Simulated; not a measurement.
# Simulated STM of WGe2N4, 2 layers, AA', part 2 of 2

Aim: Tersoff-Hamann images and vacuum spectra of WGe2N4, 2 layers, AA'.

Plane-wave DFT, PBE-D3(BJ), built-in PAW (the session's first sound run).

So far. Step 2 (Relaxing the slab): The lattice constant a goes from 3.020 to 2.998 Å.

### Step 3. Images and spectra (continued)

Projected DOS per atom over height of the atomic layer and energy from the Fermi level. Layers: N Ge N W N Ge N N Ge N W N Ge N from below.

Ten even steps from '_' (0.00 states/eV) to '@' (2.77 states/eV), each cell a mean:
```
..::..==..::....::..==..::..
__....==....____....==....__
__..__--__..____..__--__..__
__....@@....____....@@....__
__....++....____....++....__
....__==__........__==__....
__..__--____________--__..__
____________________________
____________________________
____________________________
____________________________
____________________________
______..____________..______
______::____________::______
______@@____________@@______
____________________________
____________________________
::__..__..__----__..__..__::
++__--..--__====__--..--__++
--__==::==__----__==::==__--
--__==::==__----__==::==__--
..__::..::__....__::..::__..
```
Columns: height of the atomic layer (Å) from 8.5 to 26.2 (not evenly spaced); rows upwards: energy from the Fermi level (eV) from -4.97 to 3.92.

Band density in the ca plane at fractional y = 0.667, with atoms of Ge and N and W within 0.2 Å of it.

Values in units of 1e-2 Å⁻³, 5 rows by 16 columns, each cell a mean:
```
0.0 0.0 0.1 0.0 0.0 0.1 0.1 0.1 0.3 0.1 0.1 0.1 0.0 0.0 0.0 0.0
0.1 0.0 0.0 0.0 0.0 0.0 0.1 0.2 0.6 0.3 0.1 0.1 0.0 0.0 0.0 0.0
0.8 0.2 0.0 0.0 0.3 0.8 0.1 1.3 2.3 2.5 0.4 0.2 0.8 0.1 0.0 0.0
1.3 0.1 0.0 0.0 0.4 1.4 0.1 1.9 3.3 4.2 0.6 0.3 1.3 0.1 0.0 0.0
0.2 0.1 0.0 0.0 0.1 0.1 0.0 0.4 1.0 0.5 0.2 0.0 0.1 0.0 0.0 0.0
```
Columns run along c (16.0 Å, from fractional 0.40 to 0.86 of the cell), rows up along a (3.0 Å). Atoms in or near the plane, at fractional coordinates: Ge at (0.44, 0.33), N at (0.54, 0.33), W at (0.65, 0.33), N at (0.75, 0.33).

Band density in the ca plane at fractional y = 0.667, with atoms of Ge and N and W within 0.2 Å of it.

Values in units of 1e-2 Å⁻³, 5 rows by 16 columns, each cell a mean:
```
0.0 0.0 0.0 0.0 0.2 0.1 0.2 1.0 9.5 3.3 0.5 0.1 0.2 0.1 0.0 0.1
0.0 0.0 0.0 0.0 0.1 0.1 0.4 1.1 6.0 2.4 0.8 0.2 0.1 0.1 0.1 0.1
0.0 0.0 0.0 0.0 0.1 0.2 1.5 4.2 1.1 2.3 3.5 0.7 0.1 0.1 0.6 1.6
0.0 0.0 0.0 0.0 0.1 0.2 1.9 5.4 0.7 2.6 4.6 0.8 0.2 0.1 0.9 2.6
0.0 0.0 0.0 0.0 0.1 0.1 0.6 1.6 3.8 2.0 1.2 0.4 0.1 0.1 0.2 0.3
```
Columns run along c (16.0 Å, from fractional 0.10 to 0.57 of the cell), rows up along a (3.0 Å). Atoms in or near the plane, at fractional coordinates: Ge at (0.26, 0.33), N at (0.32, 0.33), N at (0.39, 0.33), Ge at (0.44, 0.33), N at (0.54, 0.33).

Band density in the ca plane at fractional y = 0.667, with atoms of Ge and N and W within 0.2 Å of it.

Ten steps, logarithmic in the rise over the least value, from '0' (0.00 Å⁻³) to '9' (0.22 Å⁻³), each cell a mean:
```
00000000000000000011221101234579965432111122
00000000000000000011221101234579965432111122
00000000000000000011111122345568855543221112
00000000000000000001111234566656656665432111
00000000000000000001112245788753368886533211
00000000000000000001113236788852368886533211
00000000000000000001111235567656556765432111
00000000000000000001111123345568855543221111
```
Columns run along c (16.0 Å, from fractional 0.02 to 0.49 of the cell), rows up along a (3.0 Å). Atoms in or near the plane, at fractional coordinates: Ge at (0.26, 0.33), N at (0.32, 0.33), N at (0.39, 0.33), Ge at (0.44, 0.33).

Over the biases and setpoints the corrugation runs from 0.0039 to 0.23 Å.

### Step 4. Another functional: hamiltonian.xc = "r2scan"

This step: plane-wave DFT, r2SCAN, built-in PAW; Tersoff-Hamann images, but for the change named below.

The geometry is kept and the functional is r2SCAN; other changes against the main runs: but for the change named below files, cutoff 420 → 500 and no dispersion term, which doesn't act on the electrons.

input.yaml

```yaml
crystal:
  lattice:
    - [2.9981597521, 0.0, 0.0]
    - [-1.4990798761, 2.5964825099, 0.0]
    - [0.0, 0.0, 34.6692057016]
  atoms:
    - { symbol: "N", position: [0.0, 0.0, 0.2451743508] }
    - { symbol: Ge, position: [0.3333333333, 0.6666666667, 0.2635033172] }
    - { symbol: "N", position: [0.3333333333, 0.6666666667, 0.3176514701] }
    - { symbol: W, position: [0.0, 0.0, 0.3529130177] }
    - { symbol: "N", position: [0.3333333333, 0.6666666667, 0.3881665584] }
    - { symbol: Ge, position: [0.3333333333, 0.6666666667, 0.4422688517] }
    - { symbol: "N", position: [0.0, 0.0, 0.4603400932] }
    - { symbol: "N", position: [0.3333333333, 0.6666666667, 0.5396599068] }
    - { symbol: Ge, position: [0.0, 0.0, 0.5577311483] }
    - { symbol: "N", position: [0.0, 0.0, 0.6118334416] }
    - { symbol: W, position: [0.3333333333, 0.6666666667, 0.6470869823] }
    - { symbol: "N", position: [0.0, 0.0, 0.6823485299] }
    - { symbol: Ge, position: [0.0, 0.0, 0.7364966828] }
    - { symbol: "N", position: [0.3333333333, 0.6666666667, 0.7548256492] }
kpoints:
  mp_grid: { grid: [24, 24, 1] }
hamiltonian:
  xc: r2scan
scf:
  occupations: { method: fermi_dirac, width: 0.05 }
  convergence: { dr2_threshold: 1.0e-09 }
  n_extra_bands: 22
efield:
  axis: 3
  dipole_correction: true
  ramp_position: 0.97
  ramp_width: 0.06
output:
  band_densities: [{ e_range: [-2.0, 0] }, { e_range: [0, 2.0] }]
  write_potential: true
  write_density: true
  volumetric_format: npy
```

Command:

```
> dft run input.yaml --threads 4 --pin off --max-ram 6144MiB --backend cpu --events-out ev --progress --plain --runs-dir out
```

It took 1.9 min on 4 threads of Arm Neoverse V2, shared host; peak memory 2.5 GiB; 7.4 min of CPU time.

Numbers from this step:

```
dipole along the normal : 5.37e-6 e·Å
decay constant at -2 V  : 1.236 Å⁻¹
decay constant at +2 V  : 0.9645 Å⁻¹
```

Tip height over the top atom over a1 and a2. Constant current at the density 1.513e-05 e/Å^3, sample bias -2 V.

Ten even steps from '_' (2.42 Å) to '@' (2.59 Å):
```
::::::----====++++************++++====----::::::
::::----==++++****##########****++++==----::::::
::----==++++**######%%%%######**++++==----::::::
----==++****##%%%%%%%%%%%%%%##****++==----::::::
--==++++**##%%%%@@@@@@@@%%%%##**++++==----::::--
--==++**##%%%%@@@@@@@@@@%%%%##**++==----::::::--
==++**##%%%%@@@@@@@@@@@@%%%%##**++==--::::::::--
==++**##%%@@@@@@@@@@@@@@%%##**++==----::::::----
++**####%%@@@@@@@@@@@@%%####**++==--::::::::--==
++**##%%%%@@@@@@@@@@%%%%##**++==--::......::--==
++**##%%%%@@@@@@@@%%%%##**++==--::........::--==
++**####%%%%%%%%%%####**++==--::..........::--==
++**####%%%%%%%%####**++==--::....____....::--==
++****##########****++==--::..__________..::--==
++++************++++==--::..____________..::--==
==++++++**++++++====--::....__________....::--==
====++++++++====----::....____________....::----
--==========------::......__________......::----
--------------::::::........____........::::::--
------------::::::::..................::::::::--
::::::::::::::::::::::::::::::::::::::::::::::::
::::::::::::::::----------------------::::::::::
::::::::::--------================--------::::::
::::::::------====++++++++++++++====------::::::
```
Columns: a1 from 0 to 0.958; rows upwards: a2 from 0 to 0.958.

Tip height over the top atom over a1 and a2. Constant current at the density 2.534e-04 e/Å^3, sample bias +2 V.

Ten even steps from '0' (2.451 Å) to '9' (2.528 Å):
```
888877777666666777778888
888877777777777777788888
788888888888888888888777
777888888888888888777777
777888899999988887777777
777888999999988877766666
677889999999988776655556
677889999999887765555555
667889999998876654444445
567889999988765543333345
567889999887654432222344
567889998876543221112234
567888888765432111111234
567888887654321100011234
677888877654211000011245
677888776543210000012345
677887765432110000112345
777877765432110001123456
778877655432111111234556
788877655432211122345567
788777655433222233455677
888777655444333444556777
888777665554444555667778
888777766655555666777788
```
Columns: a1 from 0 to 0.958; rows upwards: a2 from 0 to 0.958.

The gap is 1.53 eV.

### Step 5. Another functional: hamiltonian.xc = "rpbe"

This step: plane-wave DFT, RPBE, built-in PAW; Tersoff-Hamann images, but for the change named below.

The geometry is kept and the functional is RPBE; other changes against the main runs: but for the change named below files and no dispersion term, which doesn't act on the electrons.

Edit input.yaml of step 4 so:

```diff
@@ -23,3 +23,3 @@
 hamiltonian:
-  xc: r2scan
+  xc: rpbe
 scf:
```

Elapsed: 52 s, on 4 threads; peak memory 1.8 GiB.

This step gave:

```yaml
dipole_along_the_normal: -1.11e-5 e·Å
decay_constant_at_minus_2_v: 1.185 Å⁻¹
decay_constant_at_plus_2_v: 0.9376 Å⁻¹
```

Tip height over the top atom over a1 and a2. Constant current at the density 2.361e-05 e/Å^3, sample bias -2 V.

Values in Å, 12 rows by 16 columns, each cell a mean:
```
2.47 2.47 2.49 2.50 2.51 2.53 2.53 2.54 2.54 2.53 2.52 2.51 2.49 2.48 2.47 2.46
2.48 2.49 2.51 2.53 2.55 2.56 2.57 2.57 2.56 2.55 2.53 2.52 2.49 2.48 2.47 2.47
2.49 2.51 2.54 2.56 2.58 2.59 2.59 2.59 2.57 2.56 2.53 2.51 2.49 2.47 2.47 2.47
2.50 2.53 2.56 2.58 2.59 2.60 2.60 2.59 2.57 2.55 2.52 2.49 2.47 2.46 2.46 2.47
2.51 2.54 2.57 2.58 2.59 2.60 2.59 2.57 2.55 2.52 2.49 2.46 2.44 2.44 2.46 2.48
2.52 2.54 2.57 2.58 2.58 2.58 2.56 2.54 2.51 2.48 2.45 2.43 2.42 2.43 2.46 2.48
2.51 2.54 2.55 2.56 2.56 2.55 2.53 2.50 2.47 2.44 2.42 2.40 2.41 2.42 2.45 2.48
2.51 2.52 2.53 2.53 2.53 2.51 2.49 2.46 2.43 2.41 2.39 2.39 2.41 2.42 2.45 2.48
2.49 2.50 2.51 2.50 2.49 2.48 2.45 2.44 2.42 2.40 2.40 2.40 2.42 2.43 2.46 2.47
2.48 2.48 2.48 2.48 2.47 2.46 2.44 2.43 2.42 2.42 2.42 2.43 2.44 2.45 2.46 2.47
2.47 2.47 2.47 2.47 2.46 2.46 2.46 2.46 2.46 2.46 2.46 2.46 2.46 2.46 2.46 2.47
2.46 2.47 2.47 2.47 2.48 2.49 2.49 2.50 2.50 2.50 2.49 2.49 2.48 2.47 2.47 2.47
```
Columns: a1 from 0 to 0.958; rows upwards: a2 from 0 to 0.958.

Tip height over the top atom over a1 and a2. Constant current at the density 5.176e-04 e/Å^3, sample bias +2 V.

Values in Å, 12 rows by 16 columns, each cell a mean:
```
2.51 2.51 2.51 2.51 2.51 2.51 2.52 2.52 2.52 2.52 2.51 2.51 2.51 2.51 2.51 2.51
2.51 2.51 2.52 2.52 2.53 2.53 2.54 2.54 2.54 2.53 2.53 2.52 2.51 2.51 2.50 2.50
2.51 2.51 2.53 2.53 2.54 2.55 2.55 2.55 2.54 2.54 2.52 2.51 2.50 2.50 2.50 2.50
2.50 2.52 2.53 2.54 2.55 2.56 2.56 2.55 2.54 2.53 2.51 2.50 2.49 2.48 2.48 2.49
2.50 2.52 2.54 2.55 2.55 2.56 2.55 2.54 2.52 2.51 2.49 2.48 2.47 2.46 2.47 2.48
2.50 2.52 2.54 2.54 2.55 2.55 2.53 2.52 2.50 2.48 2.46 2.45 2.44 2.45 2.46 2.48
2.50 2.52 2.53 2.54 2.53 2.53 2.51 2.49 2.47 2.45 2.44 2.43 2.43 2.44 2.46 2.48
2.50 2.52 2.52 2.52 2.52 2.51 2.49 2.47 2.45 2.43 2.42 2.42 2.43 2.44 2.46 2.48
2.50 2.51 2.52 2.51 2.50 2.49 2.47 2.46 2.44 2.43 2.42 2.43 2.44 2.45 2.47 2.49
2.51 2.51 2.51 2.50 2.49 2.48 2.47 2.45 2.44 2.44 2.44 2.45 2.46 2.47 2.49 2.50
2.51 2.51 2.50 2.50 2.49 2.48 2.47 2.47 2.46 2.46 2.47 2.47 2.48 2.49 2.50 2.50
2.51 2.51 2.51 2.50 2.50 2.50 2.49 2.49 2.49 2.49 2.49 2.50 2.50 2.50 2.51 2.51
```
Columns: a1 from 0 to 0.958; rows upwards: a2 from 0 to 0.958.

The gap is 1.50 eV.

### Step 6. Varying the input

This step: plane-wave DFT, PBE-D3(BJ), built-in PAW; Tersoff-Hamann images.

A run with a changed input: it repeats the earlier run that gave the images with kpoints.mp_grid.grid from [24, 24, 1] to [6, 6, 1]; its output block differs too.

Edit input.yaml of step 5 so:

```diff
@@ -21,5 +21,6 @@
 kpoints:
-  mp_grid: { grid: [24, 24, 1] }
+  mp_grid: { grid: [6, 6, 1] }
 hamiltonian:
-  xc: rpbe
+  xc: pbe
+  dispersion: d3bj
 scf:
```

The job ended after 5.7 s (4 threads; peak memory 0.81 GiB; 22 s of CPU time).

| quantity | this run | earlier run | difference |
| --- | --- | --- | --- |
| decay constant at -2 V (Å⁻¹) | 1.225 | 1.206 | 0.019 |
| corrugation at -2 V, setpoint from 2.5 Å (Å) | 0.2571 | 0.2095 | 0.048 |
| decay constant at +2 V (Å⁻¹) | 0.9722 | 0.9676 | 0.0046 |
| corrugation at +2 V, setpoint from 2.5 Å (Å) | 0.1298 | 0.1378 | -0.0080 |

What moves beyond 0.01 in its unit (for the dipole 0.5 % and 5e-5 e·Å, for corrugations under 0.1 Å a tenth of their size): corrugation at -2 V, setpoint from 2.5 Å (+0.0476 Å) and decay constant at -2 V (+0.0192 Å⁻¹).

The change shows in the results, which are not taken further.

### Step 7. Varying the input: scf.algorithm = "density_mixing"

Another changed input: it repeats the earlier run that gave the images with scf.algorithm to density_mixing; its output block differs too.

Edit input.yaml of step 6 so:

```diff
@@ -21,3 +21,3 @@
 kpoints:
-  mp_grid: { grid: [6, 6, 1] }
+  mp_grid: { grid: [24, 24, 1] }
 hamiltonian:
@@ -29,2 +29,3 @@
   n_extra_bands: 22
+  algorithm: density_mixing
 efield:
```

It took 49 s on 4 threads; peak memory 1.8 GiB.

This step gave:

```yaml
dipole_along_the_normal: 1.19e-5 e·Å
decay_constant_at_minus_2_v: 1.206 Å⁻¹
decay_constant_at_plus_2_v: 0.9675 Å⁻¹
```

Tip height over the top atom over a1 and a2. Constant current at the density 2.144e-05 e/Å^3, sample bias -2 V.

Values in Å, 12 rows by 16 columns, each cell a mean:
```
2.47 2.47 2.49 2.50 2.51 2.52 2.53 2.54 2.54 2.53 2.52 2.51 2.49 2.48 2.47 2.47
2.48 2.49 2.51 2.53 2.55 2.56 2.57 2.57 2.56 2.55 2.53 2.52 2.49 2.48 2.47 2.47
2.49 2.51 2.54 2.56 2.58 2.59 2.59 2.59 2.57 2.56 2.53 2.51 2.49 2.47 2.47 2.47
2.50 2.53 2.56 2.58 2.59 2.60 2.60 2.59 2.57 2.55 2.52 2.49 2.47 2.46 2.46 2.47
2.51 2.54 2.57 2.58 2.59 2.60 2.59 2.57 2.55 2.52 2.49 2.46 2.44 2.44 2.46 2.48
2.52 2.54 2.57 2.58 2.58 2.58 2.56 2.54 2.51 2.48 2.45 2.43 2.42 2.43 2.45 2.48
2.51 2.53 2.55 2.56 2.56 2.55 2.53 2.50 2.47 2.44 2.42 2.40 2.41 2.42 2.45 2.48
2.51 2.52 2.53 2.53 2.53 2.51 2.49 2.46 2.43 2.41 2.39 2.39 2.41 2.42 2.45 2.48
2.49 2.50 2.51 2.50 2.49 2.48 2.45 2.44 2.41 2.40 2.40 2.40 2.42 2.43 2.46 2.47
2.48 2.48 2.48 2.48 2.47 2.46 2.44 2.43 2.42 2.42 2.42 2.43 2.44 2.45 2.46 2.47
2.47 2.47 2.47 2.47 2.46 2.46 2.46 2.46 2.46 2.46 2.46 2.46 2.46 2.46 2.47 2.47
2.46 2.47 2.47 2.47 2.48 2.49 2.49 2.50 2.50 2.50 2.49 2.49 2.48 2.47 2.47 2.47
```
Columns: a1 from 0 to 0.958; rows upwards: a2 from 0 to 0.958.

Tip height over the top atom over a1 and a2. Constant current at the density 4.489e-04 e/Å^3, sample bias +2 V.

Values in Å, 12 rows by 16 columns, each cell a mean:
```
2.51 2.51 2.51 2.51 2.51 2.51 2.52 2.52 2.52 2.51 2.51 2.51 2.51 2.51 2.51 2.51
2.51 2.51 2.52 2.52 2.53 2.53 2.54 2.54 2.53 2.53 2.52 2.52 2.51 2.51 2.51 2.51
2.51 2.51 2.52 2.53 2.54 2.55 2.55 2.55 2.54 2.53 2.52 2.51 2.50 2.50 2.50 2.50
2.50 2.52 2.53 2.54 2.55 2.56 2.55 2.55 2.54 2.53 2.51 2.50 2.49 2.48 2.48 2.49
2.50 2.52 2.53 2.55 2.55 2.55 2.55 2.54 2.52 2.51 2.49 2.48 2.47 2.47 2.47 2.48
2.50 2.52 2.53 2.54 2.55 2.54 2.53 2.52 2.50 2.48 2.46 2.45 2.45 2.45 2.46 2.48
2.50 2.52 2.53 2.54 2.53 2.53 2.51 2.49 2.47 2.45 2.44 2.43 2.43 2.44 2.46 2.48
2.50 2.51 2.52 2.52 2.52 2.51 2.49 2.47 2.45 2.43 2.42 2.42 2.43 2.44 2.46 2.48
2.50 2.51 2.52 2.51 2.50 2.49 2.47 2.46 2.44 2.43 2.42 2.43 2.44 2.45 2.47 2.49
2.51 2.51 2.51 2.50 2.49 2.48 2.47 2.45 2.44 2.44 2.44 2.45 2.46 2.47 2.49 2.50
2.51 2.51 2.51 2.50 2.49 2.48 2.47 2.47 2.46 2.46 2.47 2.47 2.48 2.49 2.50 2.50
2.51 2.51 2.51 2.50 2.50 2.50 2.49 2.49 2.49 2.49 2.49 2.50 2.50 2.50 2.51 2.51
```
Columns: a1 from 0 to 0.958; rows upwards: a2 from 0 to 0.958.

| quantity | this run | earlier run | difference |
| --- | --- | --- | --- |
| decay constant at -2 V (Å⁻¹) | 1.206 | 1.206 | -8.6e-9 |
| corrugation at -2 V, setpoint from 2.5 Å (Å) | 0.2095 | 0.2095 | -1.3e-10 |
| decay constant at +2 V (Å⁻¹) | 0.9675 | 0.9676 | -5.0e-5 |
| corrugation at +2 V, setpoint from 2.5 Å (Å) | 0.1377 | 0.1378 | -4.8e-5 |

Nothing in the table moves by 0.01 in its unit.

### Step 8. Results

```yaml
filled_states_sample_bias_minus_1p2_v_setpoint_the_mean_density_at_2p5_a: corrugation 0.12 Å, highest over N
filled_states_sample_bias_minus_1p2_v_setpoint_the_mean_density_at_4_a: corrugation 0.016 Å, highest over N
filled_states_sample_bias_minus_2_v_setpoint_the_mean_density_at_2p5_a: corrugation 0.21 Å, highest over N
filled_states_sample_bias_minus_2_v_setpoint_the_mean_density_at_4_a: corrugation 0.030 Å, highest over N
filled_states_sample_bias_minus_2p8_v_setpoint_the_mean_density_at_2p5_a: corrugation 0.23 Å, highest over N
filled_states_sample_bias_minus_2p8_v_setpoint_the_mean_density_at_4_a: corrugation 0.039 Å, highest over N
empty_states_sample_bias_plus_1p2_v_setpoint_the_mean_density_at_2p5_a: corrugation 0.048 Å, highest over Ge
empty_states_sample_bias_plus_1p2_v_setpoint_the_mean_density_at_4_a: corrugation 0.0039 Å, too flat to name a site
empty_states_sample_bias_plus_2_v_setpoint_the_mean_density_at_2p5_a: corrugation 0.14 Å, highest over N
empty_states_sample_bias_plus_2_v_setpoint_the_mean_density_at_4_a: corrugation 0.028 Å, highest over N
empty_states_sample_bias_plus_2p8_v_setpoint_the_mean_density_at_2p5_a: corrugation 0.12 Å, highest over Ge
empty_states_sample_bias_plus_2p8_v_setpoint_the_mean_density_at_4_a: corrugation 0.024 Å, highest over N
```

What this shows: The bright spots lie over N in the filled states and over Ge or, by bias and height, over N in the empty states, with corrugations from 0.0039 to 0.23 Å. Between 3 and 5 Å the density falls as exp(−2κz) with κ from 0.95 to 1.29 Å⁻¹, so the current drops by a factor of 6.7 to 13 per ångström. Biases count from the Fermi level of the run, which lies in the gap, so windows that don't reach a band edge give no image. The Tersoff-Hamann model takes an s-wave tip and leaves out forces between tip and sample. Images nearer than 3 Å are at the edge of what it can describe. Spin-orbit coupling is left out, which matters for the bands of elements this heavy. The outer anions sit over the metal atoms, one of several polytypes of such layers and not the lowest for every compound.

[Logs are printed without paths, hosts, clocks, repeated set-up lines and the standing remarks that a program may print on its own settings, such as how far it seeks lower states.]

[Hosts, paths, dates, database ids (printed as entryN), source tags and the programs' standing remarks are cut or masked in the printed files.]
